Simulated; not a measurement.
**The 3-layer 1T-HfS2 (AA) between two gates**

The cell holds 9 atoms: 6 S and 3 Hf. Its edges and angles: a = 3.610 Å, b = 3.610 Å, c = 60.074 Å, α = 90.0°, β = 90.0°, γ = 120.0°. Regions: layer 1: 1T-HfS2, 3 atoms (2 S and 1 Hf); layer 2: 1T-HfS2, 3 atoms (2 S and 1 Hf); layer 3: 1T-HfS2, 3 atoms (2 S and 1 Hf). Vacuum lies along c.

```xyz
9
Lattice="3.6098 0.0000 0.0000 -1.8049 3.1262 0.0000 0.0000 0.0000 60.0741" Properties=species:S:1:pos:R:3
S     1.8049    1.0421   22.8000
Hf    0.0000    0.0000   24.2589
S     0.0000    2.0841   25.7146
S     1.8049    1.0421   28.5820
Hf    0.0000    0.0000   30.0371
S     0.0000    2.0841   31.4921
S     1.8049    1.0421   34.3596
Hf    0.0000    0.0000   35.8152
S     0.0000    2.0841   37.2741
```

```yaml
method: plane-wave DFT, PBE-D3(BJ), built-in PAW (set soft_1); PAW set soft_1 (and 1 further level or step)
program: unnamed code
settings_of_one_run: cutoff 420 eV, 24×24×1 k-mesh, Fermi-Dirac occupations, smearing width 0.02585 eV, 3 layers, stack 3-layer 1T-HfS2 (AA), gates two, opposite, displacement field 0, PAW set soft 1, distance from the layer to a gate 5 Å
cost: 7 runs, 26 min in all on 4 threads of Arm Neoverse V1, shared host (the runs of this entry)
notes: The program’s warnings: xc potential rough in thin density. Spin-orbit coupling is left out, which matters for the bands of elements this heavy.
gap_with_uncharged_gates: 1.09 eV
electrostatic_distance_between_the_gates: 10.2 Å
geometric_distance_between_the_gates: 24.5 Å
gap_at_3p62_v_nm: 0.458 eV
```

The gap goes from 1.09 to 0.46 eV at 3.6 V/nm. The layers screen the field: the voltage is that of a vacuum gap 14.2 Å narrower than the real distance.

[Logs are printed without paths, hosts, clocks, repeated set-up lines and the standing remarks that a program may print on its own settings, such as how far it seeks lower states.]

[Hosts, paths, dates, database ids (printed as entryN), source tags and the programs' standing remarks are cut or masked in the printed files.]

[Maps of the electrostatic potential energy from the program leave out the sawtooth potential of an applied field or a dipole correction, so their vacuum need not be flat; planar profiles and work functions include it.]
